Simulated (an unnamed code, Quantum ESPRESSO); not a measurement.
# Gate doping of 2H-WSTe, 1 layer, part 3 of 8

Wanted: induced charge and band edges of 2H-WSTe, 1 layer beside a charged plate.

Quantum ESPRESSO 7.5; plane-wave DFT, PBE, PseudoDojo norm-conserving pseudopotentials; geometry by the unnamed code with PAW datasets.

So far. Step 3 (Ground state: neutral sheet, no gate): The run needed 18 iterations to bring the estimated error under 1e-07 Ry.

## 6. Bands along a path: neutral sheet, no gate

The density is frozen and the levels are solved along a path.

g0.bands.in

```
&control
  prefix = 'g0.bands'
  outdir = './out'
  pseudo_dir = './pseudo'
  calculation = 'bands'
  tefield = .true.
  dipfield = .true.
/
&system
  ibrav = 0
  nat = 3
  ntyp = 3
  ecutwfc = 68
  ecutrho = 272
  occupations = 'smearing'
  smearing = 'fd'
  degauss = 0.004
  edir = 3
  emaxpos = 0.213561
  eopreg = 0.01
  eamp = 0.0
  nbnd = 24
/
&electrons
  conv_thr = 1e-07
  mixing_beta = 0.4
  electron_maxstep = 120
  mixing_mode = 'local-TF'
/
ATOMIC_SPECIES
  Te  127.6000  Te.dojo-sr-pbe-0.4.1-standard.upf
  W   183.8400  W.dojo-sr-pbe-0.4.1-standard.upf
  S   32.0600  S.dojo-sr-pbe-0.4.1-standard.upf
CELL_PARAMETERS angstrom
  3.36667278969681 0.00000000000000 0.00000000000000
  -1.68333639484840 2.91562416210726 0.00000000000000
  0.00000000000000 0.00000000000000 25.71365019120000
ATOMIC_POSITIONS crystal
  Te  0.333333333333 0.666666666667 0.434353272952
  W   -0.000000000000 -0.000000000000 0.508690661139
  S   0.333333333333 0.666666666667 0.566262548509
K_POINTS crystal_b
4
  0.0000000000 0.0000000000 0.0000000000 14
  0.5000000000 0.0000000000 0.0000000000 14
  0.3333333333 0.3333333333 0.0000000000 14
  0.0000000000 0.0000000000 0.0000000000 1
```

Started as:

```
> cp -r out/g0.save out/g0.bands.save
> cp out/g0.xml out/g0.bands.xml
> OMP_NUM_THREADS=1 mpirun -n 4 pw.x -nk 4 -in g0.bands.in > g0.bands.out
```

The program printed:

```text
[banner, memory and clock lines left out]
Program PWSCF v.7.5 starts

          URL

     Presently no symmetry can be used with electric field

     Atomic positions and unit cell read from directory:
     ./out/g0.bands.save/

     G-vector sticks info

     bravais-lattice index     =            0
     lattice parameter (alat)  =       6.3621  a.u.
     unit-cell volume          =    1703.3064 (a.u.)^3
     number of atoms/cell      =            3
     number of atomic types    =            3
     number of electrons       =        36.00
     number of Kohn-Sham states=           24
     kinetic-energy cutoff     =      68.0000  Ry
     charge density cutoff     =     272.0000  Ry
     Exchange-correlation= PBE
                           (   1   4   3   4   0   0   0)

     celldm(1)=   6.362090  celldm(2)=   0.000000  celldm(3)=   0.000000
     celldm(4)=   0.000000  celldm(5)=   0.000000  celldm(6)=   0.000000

     crystal axes: (cart. coord. in units of alat)
               a(1) = (   1.000000   0.000000   0.000000 )
               a(2) = (  -0.500000   0.866025   0.000000 )
               a(3) = (   0.000000   0.000000   7.637704 )

     reciprocal axes: (cart. coord. in units 2 pi/alat)
               b(1) = (  1.000000  0.577350 -0.000000 )
               b(2) = (  0.000000  1.154701  0.000000 )
               b(3) = (  0.000000 -0.000000  0.130929 )

     PseudoPot. # 1 for Te read from file:
     ./pseudo/Te.dojo-sr-pbe-0.4.1-standard.upf
     Pseudo is Norm-conserving + core correction, Zval = 16.0
     Generated using ONCVPSP code by D. R. Hamann
     Using radial grid of 1294 points,  6 beta functions with:
                l(1) =   0
                l(2) =   0
                l(3) =   1
                l(4) =   1
                l(5) =   2
                l(6) =   2

     PseudoPot. # 2 for W  read from file:
     ./pseudo/W.dojo-sr-pbe-0.4.1-standard.upf
     Pseudo is Norm-conserving + core correction, Zval = 14.0
     Generated using ONCVPSP code by D. R. Hamann
     Using radial grid of 1396 points,  8 beta functions with:
                l(1) =   0
                l(2) =   0
                l(3) =   1
                l(4) =   1
                l(5) =   2
                l(6) =   2
                l(7) =   3
                l(8) =   3

     PseudoPot. # 3 for S  read from file:
     ./pseudo/S.dojo-sr-pbe-0.4.1-standard.upf
     Pseudo is Norm-conserving + core correction, Zval =  6.0
     Generated using ONCVPSP code by D. R. Hamann
     Using radial grid of 1146 points,  6 beta functions with:
                l(1) =   0
                l(2) =   0
                l(3) =   1
                l(4) =   1
                l(5) =   2
                l(6) =   2

     atomic species   valence    mass     pseudopotential
     Te               16.00   127.60000     Te( 1.00)
     W                14.00   183.84000     W ( 1.00)
     S                 6.00    32.06000     S ( 1.00)

     No symmetry found

   Cartesian axes

     site n.     atom                  positions (alat units)
         1        Te     tau(   1) = (  -0.0000000   0.5773503   3.3174617  )
         2        W      tau(   2) = (   0.0000000   0.0000000   3.8852287  )
         3        S      tau(   3) = (  -0.0000000   0.5773503   4.3249457  )

     number of k points=    43  Fermi-Dirac smearing, width (Ry)=  0.0040
                       cart. coord. in units 2pi/alat
        k(    1) = (   0.0000000   0.0000000   0.0000000), wk =   0.0465116
        k(    2) = (   0.0357143   0.0206197   0.0000000), wk =   0.0465116
        k(    3) = (   0.0714286   0.0412393   0.0000000), wk =   0.0465116
        k(    4) = (   0.1071429   0.0618590   0.0000000), wk =   0.0465116
        k(    5) = (   0.1428571   0.0824786   0.0000000), wk =   0.0465116
        k(    6) = (   0.1785714   0.1030983   0.0000000), wk =   0.0465116
        k(    7) = (   0.2142857   0.1237179   0.0000000), wk =   0.0465116
        k(    8) = (   0.2500000   0.1443376   0.0000000), wk =   0.0465116
        k(    9) = (   0.2857143   0.1649572   0.0000000), wk =   0.0465116
        k(   10) = (   0.3214286   0.1855769   0.0000000), wk =   0.0465116
        k(   11) = (   0.3571429   0.2061965   0.0000000), wk =   0.0465116
        k(   12) = (   0.3928571   0.2268162   0.0000000), wk =   0.0465116
        k(   13) = (   0.4285714   0.2474358   0.0000000), wk =   0.0465116
        k(   14) = (   0.4642857   0.2680555   0.0000000), wk =   0.0465116
        k(   15) = (   0.5000000   0.2886751   0.0000000), wk =   0.0465116
        k(   16) = (   0.4880952   0.3092948   0.0000000), wk =   0.0465116
        k(   17) = (   0.4761905   0.3299144   0.0000000), wk =   0.0465116
        k(   18) = (   0.4642857   0.3505341   0.0000000), wk =   0.0465116
        k(   19) = (   0.4523810   0.3711537   0.0000000), wk =   0.0465116
        k(   20) = (   0.4404762   0.3917734   0.0000000), wk =   0.0465116
        k(   21) = (   0.4285714   0.4123930   0.0000000), wk =   0.0465116
        k(   22) = (   0.4166667   0.4330127   0.0000000), wk =   0.0465116
        k(   23) = (   0.4047619   0.4536324   0.0000000), wk =   0.0465116
        k(   24) = (   0.3928571   0.4742520   0.0000000), wk =   0.0465116
        k(   25) = (   0.3809524   0.4948717   0.0000000), wk =   0.0465116
        k(   26) = (   0.3690476   0.5154913   0.0000000), wk =   0.0465116
        k(   27) = (   0.3571429   0.5361110   0.0000000), wk =   0.0465116
        k(   28) = (   0.3452381   0.5567306   0.0000000), wk =   0.0465116
        k(   29) = (   0.3333333   0.5773503   0.0000000), wk =   0.0465116
        k(   30) = (   0.3095238   0.5361110   0.0000000), wk =   0.0465116
        k(   31) = (   0.2857143   0.4948717   0.0000000), wk =   0.0465116
        k(   32) = (   0.2619048   0.4536324   0.0000000), wk =   0.0465116
        k(   33) = (   0.2380952   0.4123930   0.0000000), wk =   0.0465116
        k(   34) = (   0.2142857   0.3711537   0.0000000), wk =   0.0465116
        k(   35) = (   0.1904762   0.3299144   0.0000000), wk =   0.0465116
        k(   36) = (   0.1666667   0.2886751   0.0000000), wk =   0.0465116
        k(   37) = (   0.1428571   0.2474358   0.0000000), wk =   0.0465116
        k(   38) = (   0.1190476   0.2061965   0.0000000), wk =   0.0465116
        k(   39) = (   0.0952381   0.1649572   0.0000000), wk =   0.0465116
        k(   40) = (   0.0714286   0.1237179   0.0000000), wk =   0.0465116
        k(   41) = (   0.0476190   0.0824786   0.0000000), wk =   0.0465116
        k(   42) = (   0.0238095   0.0412393   0.0000000), wk =   0.0465116
        k(   43) = (   0.0000000   0.0000000   0.0000000), wk =   0.0465116

[...]
-75.0678 -39.3766 -39.2899 -39.2474 -37.8479 -37.8148 -37.7800 -37.7792
   -37.7611 -13.4830 -11.8481  -7.3384  -6.0628  -4.9493  -4.1534  -3.0785
    -1.9733  -1.6194   1.1432   1.2448   2.1487   3.1112   3.4998   5.6359

          k = 0.4762 0.3299 0.0000 ( 16096 PWs)   bands (ev):

   -75.0678 -39.3758 -39.2899 -39.2492 -37.8474 -37.8151 -37.7803 -37.7790
   -37.7611 -13.4775 -11.8369  -7.3157  -6.0600  -4.9458  -4.1731  -3.0733
    -2.1815  -1.5208   1.1020   1.3042   2.1661   2.9547   3.6173   5.7417

          k = 0.4643 0.3505 0.0000 ( 16102 PWs)   bands (ev):

   -75.0677 -39.3743 -39.2899 -39.2522 -37.8466 -37.8155 -37.7806 -37.7786
   -37.7611 -13.4686 -11.8185  -7.2781  -6.0563  -4.9403  -4.2030  -3.0662
    -2.4269  -1.4479   1.0595   1.3701   2.1966   2.7917   3.7288   5.8670

          k = 0.4524 0.3712 0.0000 ( 16106 PWs)   bands (ev):

   -75.0676 -39.3722 -39.2898 -39.2562 -37.8456 -37.8161 -37.7809 -37.7783
   -37.7612 -13.4565 -11.7934  -7.2261  -6.0528  -4.9331  -4.2395  -3.0602
    -2.6978  -1.3982   1.0115   1.4382   2.2388   2.6449   3.8277   5.9768

          k = 0.4405 0.3918 0.0000 ( 16104 PWs)   bands (ev):

   -75.0676 -39.3696 -39.2898 -39.2612 -37.8443 -37.8167 -37.7811 -37.7780
   -37.7612 -13.4419 -11.7622  -7.1600  -6.0511  -4.9250  -4.2786  -3.0783
    -2.9637  -1.3662   0.9543   1.5029   2.2738   2.5479   3.9120   6.0756

          k = 0.4286 0.4124 0.0000 ( 16116 PWs)   bands (ev):

   -75.0675 -39.3664 -39.2897 -39.2671 -37.8427 -37.8176 -37.7814 -37.7777
   -37.7612 -13.4252 -11.7259  -7.0808  -6.0528  -4.9170  -4.3166  -3.3107
    -3.0261  -1.3457   0.8865   1.5580   2.2525   2.5598   3.9801   6.1681

          k = 0.4167 0.4330 0.0000 ( 16102 PWs)   bands (ev):

   -75.0674 -39.3628 -39.2897 -39.2737 -37.8410 -37.8185 -37.7816 -37.7774
   -37.7613 -13.4071 -11.6855  -6.9893  -6.0595  -4.9111  -4.3512  -3.6056
    -3.0276  -1.3312   0.8089   1.5963   2.1982   2.6642   4.0301   6.2243

          k = 0.4048 0.4536 0.0000 ( 16114 PWs)   bands (ev):

   -75.0673 -39.3586 -39.2897 -39.2807 -37.8393 -37.8195 -37.7819 -37.7771
   -37.7613 -13.3885 -11.6425  -6.8870  -6.0719  -4.9116  -4.3825  -3.8879
    -3.0300  -1.3177   0.7245   1.6111   2.1647   2.8106   4.0605   6.1421

          k = 0.3929 0.4743 0.0000 ( 16136 PWs)   bands (ev):

   -75.0672 -39.3541 -39.2905 -39.2874 -37.8375 -37.8206 -37.7821 -37.7768
   -37.7613 -13.3702 -11.5987  -6.7759  -6.0902  -4.9286  -4.4164  -4.1306
    -3.0367  -1.3013   0.6371   1.6019   2.1669   2.9785   4.0692   5.9120

          k = 0.3810 0.4949 0.0000 ( 16126 PWs)   bands (ev):

   -75.0671 -39.3492 -39.2964 -39.2890 -37.8357 -37.8217 -37.7822 -37.7766
   -37.7613 -13.3532 -11.5563  -6.6590  -6.1138  -4.9817  -4.4714  -4.2874
    -3.0480  -1.2800   0.5512   1.5777   2.1985   3.1571   4.0544   5.6509

          k = 0.3690 0.5155 0.0000 ( 16110 PWs)   bands (ev):

   -75.0670 -39.3439 -39.3039 -39.2891 -37.8340 -37.8228 -37.7823 -37.7764
   -37.7613 -13.3382 -11.5179  -6.5409  -6.1418  -5.0866  -4.5380  -4.3443
    -3.0625  -1.2542   0.4722   1.5504   2.2456   3.3370   4.0145   5.4119

          k = 0.3571 0.5361 0.0000 ( 16118 PWs)   bands (ev):

   -75.0670 -39.3384 -39.3112 -39.2891 -37.8325 -37.8239 -37.7824 -37.7762
   -37.7613 -13.3264 -11.4865  -6.4292  -6.1743  -5.2170  -4.5727  -4.3601
    -3.0777  -1.2273   0.4064   1.5285   2.2945   3.5077   3.9499   5.2202

          k = 0.3452 0.5567 0.0000 ( 16120 PWs)   bands (ev):

   -75.0669 -39.3331 -39.3178 -39.2891 -37.8314 -37.8246 -37.7825 -37.7762
   -37.7613 -13.3187 -11.4652  -6.3339  -6.2136  -5.3214  -4.5829  -4.3640
    -3.0898  -1.2055   0.3616   1.5157   2.3326   3.6560   3.8656   5.0951

          k = 0.3333 0.5774 0.0000 ( 16098 PWs)   bands (ev):

   -75.0669 -39.3298 -39.3214 -39.2891 -37.8310 -37.8249 -37.7825 -37.7761
   -37.7613 -13.3160 -11.4573  -6.2640  -6.2640  -5.3606  -4.5841  -4.3644
    -3.0947  -1.1967   0.3453   1.5119   2.3476   3.7607   3.7811   5.0517

          k = 0.3095 0.5361 0.0000 ( 16116 PWs)   bands (ev):

   -75.0670 -39.3373 -39.3121 -39.2891 -37.8323 -37.8242 -37.7824 -37.7762
   -37.7614 -13.3286 -11.4941  -6.3877  -6.1801  -5.2264  -4.5881  -4.3658
    -3.0700  -1.2379   0.4108   1.5172   2.2821   3.5860   3.9107   5.2087

          k = 0.2857 0.4949 0.0000 ( 16154 PWs)   bands (ev):

   -75.0672 -39.3438 -39.2995 -39.2890 -37.8346 -37.8232 -37.7823 -37.7766
   -37.7617 -13.3698 -11.6124  -6.4652  -6.0861  -4.9717  -4.5829  -4.3660
    -2.9949  -1.3429   0.5596   1.4946   2.1477   3.3966   4.0692   5.5749

          k = 0.2619 0.4536 0.0000 ( 16126 PWs)   bands (ev):

   -75.0676 -39.3458 -39.2911 -39.2844 -37.8369 -37.8229 -37.7820 -37.7771
   -37.7624 -13.4434 -11.8087  -6.4416  -5.9262  -4.8944  -4.4248  -4.3178
    -2.8878  -1.4546   0.6569   1.4234   2.0666   3.2150   4.3256   6.0215

          k = 0.2381 0.4124 0.0000 ( 16124 PWs)   bands (ev):

   -75.0681 -39.3427 -39.2907 -39.2723 -37.8391 -37.8235 -37.7818 -37.7778
   -37.7637 -13.5509 -12.0605  -6.3240  -5.6823  -5.0087  -4.3649  -3.9852
    -2.7804  -1.5229   0.5972   1.3720   2.0245   3.1011   4.6690   5.6514

          k = 0.2143 0.3712 0.0000 ( 16096 PWs)   bands (ev):

   -75.0688 -39.3346 -39.2909 -39.2601 -37.8410 -37.8248 -37.7815 -37.7786
   -37.7656 -13.6920 -12.3371  -6.1419  -5.3894  -5.1493  -4.3234  -3.5849
    -2.7019  -1.5292   0.4649   1.3179   1.9668   3.0614   5.0792   5.1868

          k = 0.1905 0.3299 0.0000 ( 16114 PWs)   bands (ev):

   -75.0696 -39.3224 -39.2909 -39.2485 -37.8426 -37.8270 -37.7813 -37.7793
   -37.7681 -13.8633 -12.6100  -5.9305  -5.4512  -4.8869  -4.2536  -3.2025
    -2.6623  -1.4895   0.3880   1.2490   1.8863   3.0342   4.7450   5.5343

          k = 0.1667 0.2887 0.0000 ( 16117 PWs)   bands (ev):

   -75.0705 -39.3084 -39.2891 -39.2380 -37.8440 -37.8297 -37.7812 -37.7800
   -37.7711 -14.0577 -12.8596  -5.8384  -5.5294  -4.4431  -4.1479  -2.9123
    -2.6096  -1.4329   0.4238   1.2264   1.7888   2.9677   4.3440   5.7248

          k = 0.1429 0.2474 0.0000 ( 16149 PWs)   bands (ev):

   -75.0714 -39.2999 -39.2793 -39.2286 -37.8450 -37.8328 -37.7812 -37.7806
   -37.7743 -14.2633 -13.0758  -6.0406  -5.3066  -4.0612  -3.9581  -2.8252
    -2.4276  -1.3627   0.5715   1.3046   1.6883   2.8511   3.9775   5.4171

          k = 0.1190 0.2062 0.0000 ( 16183 PWs)   bands (ev):

   -75.0723 -39.2984 -39.2617 -39.2206 -37.8457 -37.8361 -37.7814 -37.7809
   -37.7774 -14.4656 -13.2561  -6.2836  -5.0211  -3.9073  -3.6395  -2.7549
    -2.2477  -1.2562   0.8125   1.4833   1.6076   2.7020   3.6506   5.1231

          k = 0.0952 0.1650 0.0000 ( 16193 PWs)   bands (ev):

   -75.0732 -39.2986 -39.2431 -39.2139 -37.8462 -37.8394 -37.7822 -37.7811
   -37.7798 -14.6502 -13.4015  -6.5079  -4.7255  -3.8087  -3.4862  -2.5494
    -2.1322  -1.1194   1.1454   1.5550   1.7107   2.5607   3.3710   4.8559

          k = 0.0714 0.1237 0.0000 ( 16205 PWs)   bands (ev):

   -75.0739 -39.2991 -39.2263 -39.2086 -37.8465 -37.8423 -37.7838 -37.7812
   -37.7808 -14.8051 -13.5135  -6.6959  -4.4363  -3.7769  -3.4498  -2.2814
    -2.0427  -0.9950   1.5479   1.5703   1.8631   2.5005   3.1445   4.6014

          k = 0.0476 0.0825 0.0000 ( 16185 PWs)   bands (ev):

   -75.0744 -39.2996 -39.2131 -39.2048 -37.8466 -37.8447 -37.7854 -37.7812
   -37.7811 -14.9216 -13.5931  -6.8369  -4.1690  -3.7940  -3.4671  -2.0555
    -1.9549  -0.9135   1.6236   1.7911   2.0838   2.5593   2.9713   4.3408

          k = 0.0238 0.0412 0.0000 ( 16215 PWs)   bands (ev):

   -75.0748 -39.2999 -39.2047 -39.2026 -37.8467 -37.8462 -37.7865 -37.7813
   -37.7813 -14.9937 -13.6409  -6.9241  -3.9451  -3.8198  -3.5316  -1.9091
    -1.8846  -0.8762   1.6984   1.7568   2.4653   2.6418   2.8441   4.1191

          k = 0.0000 0.0000 0.0000 ( 16201 PWs)   bands (ev):

   -75.0749 -39.3000 -39.2018 -39.2018 -37.8467 -37.8467 -37.7868 -37.7813
   -37.7813 -15.0181 -13.6568  -6.9537  -3.8307  -3.8307  -3.5915  -1.8578
    -1.8578  -0.8671   1.7336   1.7336   2.6747   2.6747   2.7509   4.0297

     XML data file, pseudopotentials, collected wavefunctions

[key lines of the parts left out:]
Dipole field         -0.0011 Ry au,
```

This step gave:

* valence top, on the run's zero: -0.8671 eV
* conduction bottom, on the run's zero: 0.3453 eV

Band numbers count within the set of bands kept for display. Electronic bands along the path, in eV, zero at the highest filled level of the SCF mesh; v1 is the highest filled band, c1 the lowest empty one:

```
  point     v4     v3     v2     v1    c1    c2    c3    c4
      Γ  -2.72  -0.99  -0.99   0.00  2.60  2.60  3.54  3.54
halfway  -2.91  -2.02  -1.24  -0.77  1.51  2.26  2.85  3.74
      M  -3.28  -2.21  -0.98  -0.84  2.04  2.07  3.01  4.07
halfway  -3.48  -2.74  -2.16  -0.46  1.68  2.46  3.07  3.53
      K  -3.72  -3.50  -2.23  -0.33  1.21  2.38  3.21  4.63
halfway  -3.28  -2.05  -1.74  -0.57  1.29  2.09  2.66  3.83
      Γ  -2.72  -0.99  -0.99   0.00  2.60  2.60  3.54  3.54
```

Along this path the valence top lies at Γ and the conduction bottom at K.

(Continued in part 4 of 8.)

[Logs are printed without paths, hosts, clocks, repeated set-up lines and the standing remarks that a program may print on its own settings, such as how far it seeks lower states.]

[Hosts, paths, dates, database ids (printed as entryN), source tags and the programs' standing remarks are cut or masked in the printed files.]

[Maps of the electrostatic potential energy from the unnamed code leave out the sawtooth potential of an applied field or a dipole correction, so their vacuum need not be flat; planar profiles and work functions include it.]
